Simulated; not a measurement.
# Dielectric response of CaF2 (111) films, part 2 of 3

Aim: the electronic and static ε of fluorite CaF2 (111) from films of several thicknesses in a field.

Plane-wave DFT, PBEsol, built-in PAW.

So far. Step 13 (Single point, 9 atoms, units 3, field -0.05 V/Å): The dipole is -0.0195 e·Å, and the gap on the mesh 6.628 eV. Step 14 (Response with the atoms held, 9 atoms, units 3): The induced dipole is that of a conductor 5.48 Å thick.

## (15) Relaxing the film, 12 atoms, units 4

This step: plane-wave DFT, PBEsol, built-in PAW.

System of this step: CaF2 (111), 4 units. The cell holds 12 atoms: 8 F and 4 Ca. Its edges and angles: a = 3.861 Å, b = 3.861 Å, c = 29.033 Å, α = 90.0°, β = 90.0°, γ = 120.0°. It derives from CaF2 (fluorite CaF2). Vacuum lies along c.

File input.yaml:

```yaml
crystal:
  lattice:
    - [3.86080303, 0.0, 0.0]
    - [-1.93040151, 3.3435535, 0.0]
    - [0.0, 0.0, 29.0331636442]
  atoms:
    - { symbol: F, position: [0.66666667, 0.33333333, 0.3099903307] }
    - { symbol: Ca, position: [0.33333333, 0.66666667, 0.3371345692] }
    - { symbol: F, position: [0.0, 0.0, 0.3642788077] }
    - { symbol: F, position: [0.33333333, 0.66666667, 0.4185672846] }
    - { symbol: Ca, position: [0.0, 0.0, 0.4457115231] }
    - { symbol: F, position: [0.66666667, 0.33333333, 0.4728557615] }
    - { symbol: F, position: [0.0, 0.0, 0.5271442385] }
    - { symbol: Ca, position: [0.66666667, 0.33333333, 0.5542884769] }
    - { symbol: F, position: [0.33333333, 0.66666667, 0.5814327154] }
    - { symbol: F, position: [0.66666667, 0.33333333, 0.6357211923] }
    - { symbol: Ca, position: [0.33333333, 0.66666667, 0.6628654308] }
    - { symbol: F, position: [0.0, 0.0, 0.6900096693] }
kpoints:
  mp_grid: { grid: [12, 12, 1] }
hamiltonian:
  xc: pbesol
scf:
  occupations: { method: fixed }
  convergence: { dr2_threshold: 1.0e-09 }
efield:
  axis: 3
  dipole_correction: true
  ramp_position: 0.97
  ramp_width: 0.06
relax:
  f_tol: 0.003
  max_steps: 100
output:
  write_potential: true
  write_density: true
  volumetric_format: npy
```

Launch:

```
> dft run input.yaml --threads 4 --pin off --max-ram 16384MiB --backend cpu --events-out ev --progress --plain --runs-dir out
```

Elapsed: 50 s, on 4 threads of Arm Neoverse V1, shared host; peak memory 0.92 GiB.

The steps of the relaxation:

```tsv
step	energy less that of the first step (eV)	largest force component (eV/Å)
1	0.0000	0.1615
2	-0.0132	0.0783
3	-0.0162	0.0136
4	-0.0162	0.0082
5	-0.0162	0.0003
```

The run keeps the 6 symmetry operations that it works with, so distortions that break them were not tested.

The atoms that moved most (Å):

```tsv
atom	dx	dy	dz	length
F12	0.000	0.000	-0.087	0.087
F1	0.000	0.000	0.087	0.087
Ca11	0.000	0.000	-0.081	0.081
Ca2	0.000	0.000	0.081	0.081
F10	0.000	0.000	-0.067	0.067
F3	0.000	0.000	0.067	0.067
F9	0.000	0.000	-0.032	0.032
F4	0.000	0.000	0.032	0.032
```

The relaxation took 5 steps and lowered the energy by 0.016 eV; the largest force on the free atoms ends at 3.1e-4 eV/Å.

The gap is 6.78 eV, with the valence edge 8.03 eV and the conduction edge 1.25 eV under the upper vacuum level.

## (16) The relaxed film, single point, 12 atoms, units 4

File input.yaml:

```yaml
crystal:
  lattice:
    - [3.8608030283, -2.9e-09, 0.0]
    - [-1.9304015116, 3.3435535029, 0.0]
    - [0.0, 0.0, 29.0331636442]
  atoms:
    - { symbol: F, position: [0.6666666667, 0.3333333333, 0.3130010109] }
    - { symbol: Ca, position: [0.3333333333, 0.6666666667, 0.339922158] }
    - { symbol: F, position: [0.0, 0.0, 0.3665960704] }
    - { symbol: F, position: [0.3333333333, 0.6666666667, 0.4196658788] }
    - { symbol: Ca, position: [0.0, 0.0, 0.4464418973] }
    - { symbol: F, position: [0.6666666667, 0.3333333333, 0.4729829184] }
    - { symbol: F, position: [0.0, 0.0, 0.5270170835] }
    - { symbol: Ca, position: [0.6666666667, 0.3333333333, 0.5535581026] }
    - { symbol: F, position: [0.3333333333, 0.6666666667, 0.5803341208] }
    - { symbol: F, position: [0.6666666667, 0.3333333333, 0.6334039292] }
    - { symbol: Ca, position: [0.3333333333, 0.6666666667, 0.6600778417] }
    - { symbol: F, position: [0.0, 0.0, 0.6869989884] }
kpoints:
  mp_grid: { grid: [12, 12, 1] }
hamiltonian:
  xc: pbesol
scf:
  occupations: { method: fixed }
  convergence: { dr2_threshold: 1.0e-09 }
efield:
  axis: 3
  dipole_correction: true
  ramp_position: 0.97
  ramp_width: 0.06
output:
  eigenvalues: true
  write_potential: true
  write_density: true
  volumetric_format: npy
```

The job ended after 18 s (4 threads; peak memory 0.98 GiB).

The gap is 6.78 eV, with the valence edge 8.03 eV and the conduction edge 1.25 eV under the upper vacuum level.

## (17) Single point, 12 atoms, units 4, field 0.05 V/Å

input.yaml: that of step 16 with these lines changed.

```diff
@@ -24,3 +24,3 @@
   occupations: { method: fixed }
-  convergence: { dr2_threshold: 1.0e-09 }
+  convergence: { dr2_threshold: 1.0e-10 }
 efield:
@@ -30,4 +30,4 @@
   ramp_width: 0.06
+  amplitude: 0.05
 output:
-  eigenvalues: true
   write_potential: true
```

The job ended after 20 s (4 threads; peak memory 0.97 GiB).

The dipole is 0.0259 e·Å, and the gap on the mesh 6.579 eV.

## (18) Single point, 12 atoms, units 4, field -0.05 V/Å

input.yaml: that of step 17 with these lines changed.

```diff
@@ -30,3 +30,3 @@
   ramp_width: 0.06
-  amplitude: 0.05
+  amplitude: -0.05
 output:
```

The job ended after 20 s (4 threads; peak memory 0.97 GiB; 77 s of CPU time).

The dipole is -0.0259 e·Å, and the gap on the mesh 6.579 eV.

## (19) Response with the atoms held, 12 atoms, units 4

This step: plane-wave DFT, PBEsol, built-in PAW; response to a field along the normal, atoms held.

Local field over the applied field, running mean. From the potentials at -0.05 and 0.05 V/Å; running mean over 3.152 Å, taken twice. The local field over applied field by z:

```tsv
z (Å)	local field over applied field
4.5	0.999
5.0	0.995
5.5	0.987
6.0	0.968
6.5	0.935
7.0	0.886
7.5	0.822
8.0	0.746
8.5	0.666
9.0	0.591
9.5	0.528
10.0	0.480
10.5	0.450
11.0	0.433
11.5	0.426
12.0	0.426
12.5	0.427
13.0	0.429
13.5	0.430
14.0	0.431
14.5	0.431
15.0	0.431
15.5	0.430
16.0	0.429
16.5	0.427
17.0	0.426
17.5	0.426
18.0	0.432
18.5	0.448
19.0	0.478
19.5	0.524
20.0	0.586
20.5	0.661
21.0	0.741
21.5	0.817
22.0	0.882
22.5	0.933
23.0	0.966
23.5	0.986
24.0	0.995
24.5	0.998
```

The induced dipole is that of a conductor 7.25 Å thick.

## (20) Relaxing in the field, 12 atoms, units 4, field 0.05 V/Å

This step: plane-wave DFT, PBEsol, built-in PAW.

The same pair of relaxations in the field for this thickness.

input.yaml: that of step 18 with these lines changed.

```diff
@@ -30,3 +30,6 @@
   ramp_width: 0.06
-  amplitude: -0.05
+  amplitude: 0.05
+relax:
+  f_tol: 0.0006
+  max_steps: 70
 output:
```

Elapsed: 41 s, on 4 threads; peak memory 0.9 GiB; 2.7 min of CPU time.

No atom moved by 0.005 Å in the relaxation.

The relaxation took 4 steps and lowered the energy by 3.8e-4 eV; the largest force on the free atoms ends at 1.8e-4 eV/Å.

The dipole is 0.0410 e·Å, and the gap on the mesh 6.732 eV.

## (21) Relaxing in the field, 12 atoms, units 4, field -0.05 V/Å

input.yaml: that of step 20 with these lines changed.

```diff
@@ -30,3 +30,3 @@
   ramp_width: 0.06
-  amplitude: 0.05
+  amplitude: -0.05
 relax:
```

Run time: 43 s. Hardware: 4 threads; peak memory 0.89 GiB; 2.8 min of CPU time.

Hardly anything moved in the relaxation; the energy changed by under 0.2 meV an atom.

The relaxation took 4 steps and lowered the energy by 3.8e-4 eV; the largest force on the free atoms ends at 1.8e-4 eV/Å.

The dipole is -0.0410 e·Å, and the gap on the mesh 6.732 eV.

## (22) Response with the atoms relaxed, 12 atoms, units 4

This step: plane-wave DFT, PBEsol, built-in PAW; response to a field along the normal, atoms relaxed.

Local field over the applied field, running mean. From the potentials at -0.05 and 0.05 V/Å; running mean over 3.152 Å, taken twice. Table of local field over applied field by z:

```tsv
z (Å)	local field over applied field
4.5	0.998
5.0	0.993
5.5	0.967
6.0	0.935
6.5	0.922
7.0	0.839
7.5	0.698
8.0	0.561
8.5	0.441
9.0	0.355
9.5	0.217
10.0	0.112
10.5	0.104
11.0	0.112
11.5	0.113
12.0	0.101
12.5	0.105
13.0	0.126
13.5	0.132
14.0	0.131
14.5	0.129
15.0	0.131
15.5	0.132
16.0	0.127
16.5	0.106
17.0	0.100
17.5	0.113
18.0	0.112
18.5	0.105
19.0	0.109
19.5	0.207
20.0	0.347
20.5	0.435
21.0	0.552
21.5	0.688
22.0	0.831
22.5	0.921
23.0	0.934
23.5	0.964
24.0	0.993
24.5	0.998
```

The induced dipole is that of a conductor 11.50 Å thick.

## (23) Relaxing the film, 15 atoms, units 5

This step: plane-wave DFT, PBEsol, built-in PAW.

System of this step: CaF2 (111), 5 units. The cell holds 15 atoms: 10 F and 5 Ca. Cell: a = 3.861 Å, b = 3.861 Å, c = 32.185 Å, α = 90.0°, β = 90.0°, γ = 120.0°. It derives from CaF2 (fluorite CaF2). Vacuum lies along c.

File input.yaml:

```yaml
crystal:
  lattice:
    - [3.86080303, 0.0, 0.0]
    - [-1.93040151, 3.3435535, 0.0]
    - [0.0, 0.0, 32.185496114]
  atoms:
    - { symbol: F, position: [0.66666667, 0.33333333, 0.2796290593] }
    - { symbol: Ca, position: [0.33333333, 0.66666667, 0.3041147193] }
    - { symbol: F, position: [0.0, 0.0, 0.3286003794] }
    - { symbol: F, position: [0.33333333, 0.66666667, 0.3775716996] }
    - { symbol: Ca, position: [0.0, 0.0, 0.4020573597] }
    - { symbol: F, position: [0.66666667, 0.33333333, 0.4265430198] }
    - { symbol: F, position: [0.0, 0.0, 0.4755143399] }
    - { symbol: Ca, position: [0.66666667, 0.33333333, 0.5] }
    - { symbol: F, position: [0.33333333, 0.66666667, 0.5244856601] }
    - { symbol: F, position: [0.66666667, 0.33333333, 0.5734569802] }
    - { symbol: Ca, position: [0.33333333, 0.66666667, 0.5979426403] }
    - { symbol: F, position: [0.0, 0.0, 0.6224283004] }
    - { symbol: F, position: [0.33333333, 0.66666667, 0.6713996206] }
    - { symbol: Ca, position: [0.0, 0.0, 0.6958852807] }
    - { symbol: F, position: [0.66666667, 0.33333333, 0.7203709407] }
kpoints:
  mp_grid: { grid: [12, 12, 1] }
hamiltonian:
  xc: pbesol
scf:
  occupations: { method: fixed }
  convergence: { dr2_threshold: 1.0e-09 }
efield:
  axis: 3
  dipole_correction: true
  ramp_position: 0.97
  ramp_width: 0.06
relax:
  f_tol: 0.003
  max_steps: 100
output:
  write_potential: true
  write_density: true
  volumetric_format: npy
```

Wall time 71 s (4 threads); peak memory 1.1 GiB.

Relaxation path:

```tsv
step	energy less that of the first step (eV)	largest force component (eV/Å)
1	0.0000	0.1615
2	-0.0158	0.0783
3	-0.0194	0.0181
4	-0.0195	0.0110
5	-0.0195	0.0001
```

Forces are held to the 6 operations that the run works with; a distortion that breaks them can't arise in this run.

The atoms that moved most (Å):

```tsv
atom	dx	dy	dz	length
F1	0.000	0.000	0.110	0.110
F15	0.000	0.000	-0.110	0.110
Ca14	0.000	0.000	-0.103	0.103
Ca2	0.000	0.000	0.103	0.103
F3	0.000	0.000	0.090	0.090
F13	0.000	0.000	-0.090	0.090
F4	0.000	0.000	0.054	0.054
F12	0.000	0.000	-0.054	0.054
```

The relaxation took 5 steps and lowered the energy by 0.020 eV; the largest force on the free atoms ends at 1.5e-4 eV/Å.

The gap is 6.80 eV, with the valence edge 8.03 eV and the conduction edge 1.23 eV under the upper vacuum level.

## (24) Single point on the relaxed film, 15 atoms, units 5

File input.yaml:

```yaml
crystal:
  lattice:
    - [3.8608030283, -2.9e-09, 0.0]
    - [-1.9304015116, 3.3435535029, 0.0]
    - [0.0, 0.0, 32.185496114]
  atoms:
    - { symbol: F, position: [0.6666666667, 0.3333333333, 0.2830427515] }
    - { symbol: Ca, position: [0.3333333333, 0.6666666667, 0.3073278811] }
    - { symbol: F, position: [0.0, 0.0, 0.3313886848] }
    - { symbol: F, position: [0.3333333333, 0.6666666667, 0.3792612365] }
    - { symbol: Ca, position: [0.0, 0.0, 0.4034159692] }
    - { symbol: F, position: [0.6666666667, 0.3333333333, 0.4273693811] }
    - { symbol: F, position: [0.0, 0.0, 0.4760607159] }
    - { symbol: Ca, position: [0.6666666667, 0.3333333333, 0.4999999991] }
    - { symbol: F, position: [0.3333333333, 0.6666666667, 0.5239392839] }
    - { symbol: F, position: [0.6666666667, 0.3333333333, 0.5726306196] }
    - { symbol: Ca, position: [0.3333333333, 0.6666666667, 0.5965840292] }
    - { symbol: F, position: [0.0, 0.0, 0.6207387645] }
    - { symbol: F, position: [0.3333333333, 0.6666666667, 0.6686113166] }
    - { symbol: Ca, position: [0.0, 0.0, 0.6926721183] }
    - { symbol: F, position: [0.6666666667, 0.3333333333, 0.716957249] }
kpoints:
  mp_grid: { grid: [12, 12, 1] }
hamiltonian:
  xc: pbesol
scf:
  occupations: { method: fixed }
  convergence: { dr2_threshold: 1.0e-09 }
efield:
  axis: 3
  dipole_correction: true
  ramp_position: 0.97
  ramp_width: 0.06
output:
  eigenvalues: true
  write_potential: true
  write_density: true
  volumetric_format: npy
```

The job ended after 25 s (4 threads; peak memory 1.2 GiB; 99 s of CPU time).

The gap is 6.80 eV, with the valence edge 8.03 eV and the conduction edge 1.23 eV under the upper vacuum level.

## (25) Atoms held, 15 atoms, units 5, field 0.05 V/Å

input.yaml: that of step 24 with these lines changed.

```diff
@@ -27,3 +27,3 @@
   occupations: { method: fixed }
-  convergence: { dr2_threshold: 1.0e-09 }
+  convergence: { dr2_threshold: 1.0e-10 }
 efield:
@@ -33,4 +33,4 @@
   ramp_width: 0.06
+  amplitude: 0.05
 output:
-  eigenvalues: true
   write_potential: true
```

Elapsed: 29 s, on 4 threads; peak memory 1.2 GiB; 1.9 min of CPU time.

The dipole is 0.0322 e·Å, and the gap on the mesh 6.519 eV.

## (26) Atoms held, 15 atoms, units 5, field -0.05 V/Å

input.yaml: that of step 25 with these lines changed.

```diff
@@ -33,3 +33,3 @@
   ramp_width: 0.06
-  amplitude: 0.05
+  amplitude: -0.05
 output:
```

The job ended after 29 s (4 threads; peak memory 1.2 GiB).

The dipole is -0.0322 e·Å, and the gap on the mesh 6.519 eV.

## (27) Response with the atoms held, 15 atoms, units 5

This step: plane-wave DFT, PBEsol, built-in PAW; response to a field along the normal, atoms held.

Local field over the applied field, running mean. From the potentials at -0.05 and 0.05 V/Å; running mean over 3.152 Å, taken twice. Table of local field over applied field by z:

z (Å), local field over applied field and a bar from the least value:
```
      4.5      0.999 ##############################
      5.0      0.996 ##############################
      5.5      0.987 #############################
      6.0      0.969 ############################
      6.5      0.937 ###########################
      7.0      0.889 ########################
      7.5      0.825 #####################
      8.0      0.750 #################
      8.5      0.670 #############
      9.0      0.594 #########
      9.5      0.530 #####
     10.0      0.482 ###
     10.5      0.451 #
     11.0      0.433 
     11.5      0.427 
     12.0      0.426 
     12.5      0.427 
     13.0      0.428 
     13.5      0.429 
     14.0      0.430 
     14.5      0.431 
     15.0      0.431 
     15.5      0.431 
     16.0      0.431 
     16.5      0.431 
     17.0      0.431 
     17.5      0.431 
     18.0      0.430 
     18.5      0.430 
     19.0      0.429 
     19.5      0.428 
     20.0      0.426 
     20.5      0.426 
     21.0      0.430 
     21.5      0.443 #
     22.0      0.469 ##
     22.5      0.510 ####
     23.0      0.569 #######
     23.5      0.641 ###########
     24.0      0.720 ###############
     24.5      0.798 ###################
     25.0      0.867 #######################
     25.5      0.921 ##########################
     26.0      0.959 ############################
     26.5      0.982 #############################
     27.0      0.993 ##############################
     27.5      0.998 ##############################
     28.0      0.999 ##############################
```

The induced dipole is that of a conductor 9.02 Å thick.

## (28) Field on, atoms free, 15 atoms, units 5, field 0.05 V/Å

This step: plane-wave DFT, PBEsol, built-in PAW.

input.yaml: that of step 26 with these lines changed.

```diff
@@ -33,3 +33,6 @@
   ramp_width: 0.06
-  amplitude: -0.05
+  amplitude: 0.05
+relax:
+  f_tol: 0.0006
+  max_steps: 70
 output:
```

Run time: 62 s. Hardware: 4 threads; peak memory 1.1 GiB; 4.1 min of CPU time.

The relaxation took 4 steps and lowered the energy by 4.6e-4 eV; the largest force on the free atoms ends at 1.5e-4 eV/Å.

The dipole is 0.0507 e·Å, and the gap on the mesh 6.723 eV.

## (29) Field on, atoms free, 15 atoms, units 5, field -0.05 V/Å

input.yaml: that of step 28 with these lines changed.

```diff
@@ -33,3 +33,3 @@
   ramp_width: 0.06
-  amplitude: 0.05
+  amplitude: -0.05
 relax:
```

Wall time 62 s (4 threads); peak memory 1.1 GiB.

The relaxation took 4 steps and lowered the energy by 4.6e-4 eV; the largest force on the free atoms ends at 1.5e-4 eV/Å.

The dipole is -0.0507 e·Å, and the gap on the mesh 6.723 eV.

## (30) Response with the atoms relaxed, 15 atoms, units 5

This step: plane-wave DFT, PBEsol, built-in PAW; response to a field along the normal, atoms relaxed.

Local field over the applied field, running mean. From the potentials at -0.05 and 0.05 V/Å; running mean over 3.152 Å, taken twice. Table of local field over applied field by z:

```tsv
z (Å)	local field over applied field
5	0.994
6	0.934
7	0.843
8	0.566
9	0.360
10	0.115
11	0.113
12	0.102
13	0.126
14	0.130
15	0.128
16	0.126
17	0.129
18	0.129
19	0.129
20	0.0991
21	0.113
22	0.105
23	0.317
24	0.518
25	0.794
26	0.929
27	0.989
28	0.999
```

The induced dipole is that of a conductor 14.22 Å thick.

## (31) Relaxation, 18 atoms, units 6

This step: plane-wave DFT, PBEsol, built-in PAW.

System of this step: CaF2 (111), 6 units. The cell holds 18 atoms: 12 F and 6 Ca. Cell: a = 3.861 Å, b = 3.861 Å, c = 35.338 Å, α = 90.0°, β = 90.0°, γ = 120.0°. It derives from CaF2 (fluorite CaF2). Vacuum lies along c.

File input.yaml:

```yaml
crystal:
  lattice:
    - [3.86080303, 0.0, 0.0]
    - [-1.93040151, 3.3435535, 0.0]
    - [0.0, 0.0, 35.3378285838]
  atoms:
    - { symbol: F, position: [0.66666667, 0.33333333, 0.2546845791] }
    - { symbol: Ca, position: [0.33333333, 0.66666667, 0.276985981] }
    - { symbol: F, position: [0.0, 0.0, 0.2992873829] }
    - { symbol: F, position: [0.33333333, 0.66666667, 0.3438901867] }
    - { symbol: Ca, position: [0.0, 0.0, 0.3661915886] }
    - { symbol: F, position: [0.66666667, 0.33333333, 0.3884929905] }
    - { symbol: F, position: [0.0, 0.0, 0.4330957943] }
    - { symbol: Ca, position: [0.66666667, 0.33333333, 0.4553971962] }
    - { symbol: F, position: [0.33333333, 0.66666667, 0.4776985981] }
    - { symbol: F, position: [0.66666667, 0.33333333, 0.5223014019] }
    - { symbol: Ca, position: [0.33333333, 0.66666667, 0.5446028038] }
    - { symbol: F, position: [0.0, 0.0, 0.5669042057] }
    - { symbol: F, position: [0.33333333, 0.66666667, 0.6115070095] }
    - { symbol: Ca, position: [0.0, 0.0, 0.6338084114] }
    - { symbol: F, position: [0.66666667, 0.33333333, 0.6561098133] }
    - { symbol: F, position: [0.0, 0.0, 0.7007126171] }
    - { symbol: Ca, position: [0.66666667, 0.33333333, 0.723014019] }
    - { symbol: F, position: [0.33333333, 0.66666667, 0.7453154209] }
kpoints:
  mp_grid: { grid: [12, 12, 1] }
hamiltonian:
  xc: pbesol
scf:
  occupations: { method: fixed }
  convergence: { dr2_threshold: 1.0e-09 }
efield:
  axis: 3
  dipole_correction: true
  ramp_position: 0.97
  ramp_width: 0.06
relax:
  f_tol: 0.003
  max_steps: 100
output:
  write_potential: true
  write_density: true
  volumetric_format: npy
```

Run time: 1.7 min. Hardware: 4 threads; peak memory 1.3 GiB; 6.9 min of CPU time.

Running mean over 3.152 Å of the planar mean; the ramp of the sawtooth is left out. Table of electron's electrostatic potential energy less the highest filled level by z:

```tsv
z (Å)	electron's electrostatic potential energy less the highest filled level (eV)
4	8.04
5	8.04
6	8.03
7	7.83
8	5.25
9	1.47
10	-0.0513
11	-0.281
12	-0.324
13	-0.158
14	-0.287
15	-0.306
16	-0.166
17	-0.284
18	-0.313
19	-0.178
20	-0.267
21	-0.310
22	-0.189
23	-0.273
24	-0.311
25	-0.140
26	0.564
27	3.95
28	7.33
29	8.02
30	8.04
31	8.04
```

The relaxation took 5 steps and lowered the energy by 0.023 eV; the largest force on the free atoms ends at 5.3e-5 eV/Å.

The gap is 6.82 eV, with the valence edge 8.04 eV and the conduction edge 1.22 eV under the upper vacuum level.

(Part 2 of 3 ends here.)

[Logs are printed without paths, hosts, clocks, repeated set-up lines and the standing remarks that a program may print on its own settings, such as how far it seeks lower states.]

[Hosts, paths, dates, database ids (printed as entryN), source tags and the programs' standing remarks are cut or masked in the printed files.]

[Maps of the electrostatic potential energy from the program leave out the sawtooth potential of an applied field or a dipole correction, so their vacuum need not be flat; planar profiles and work functions include it.]
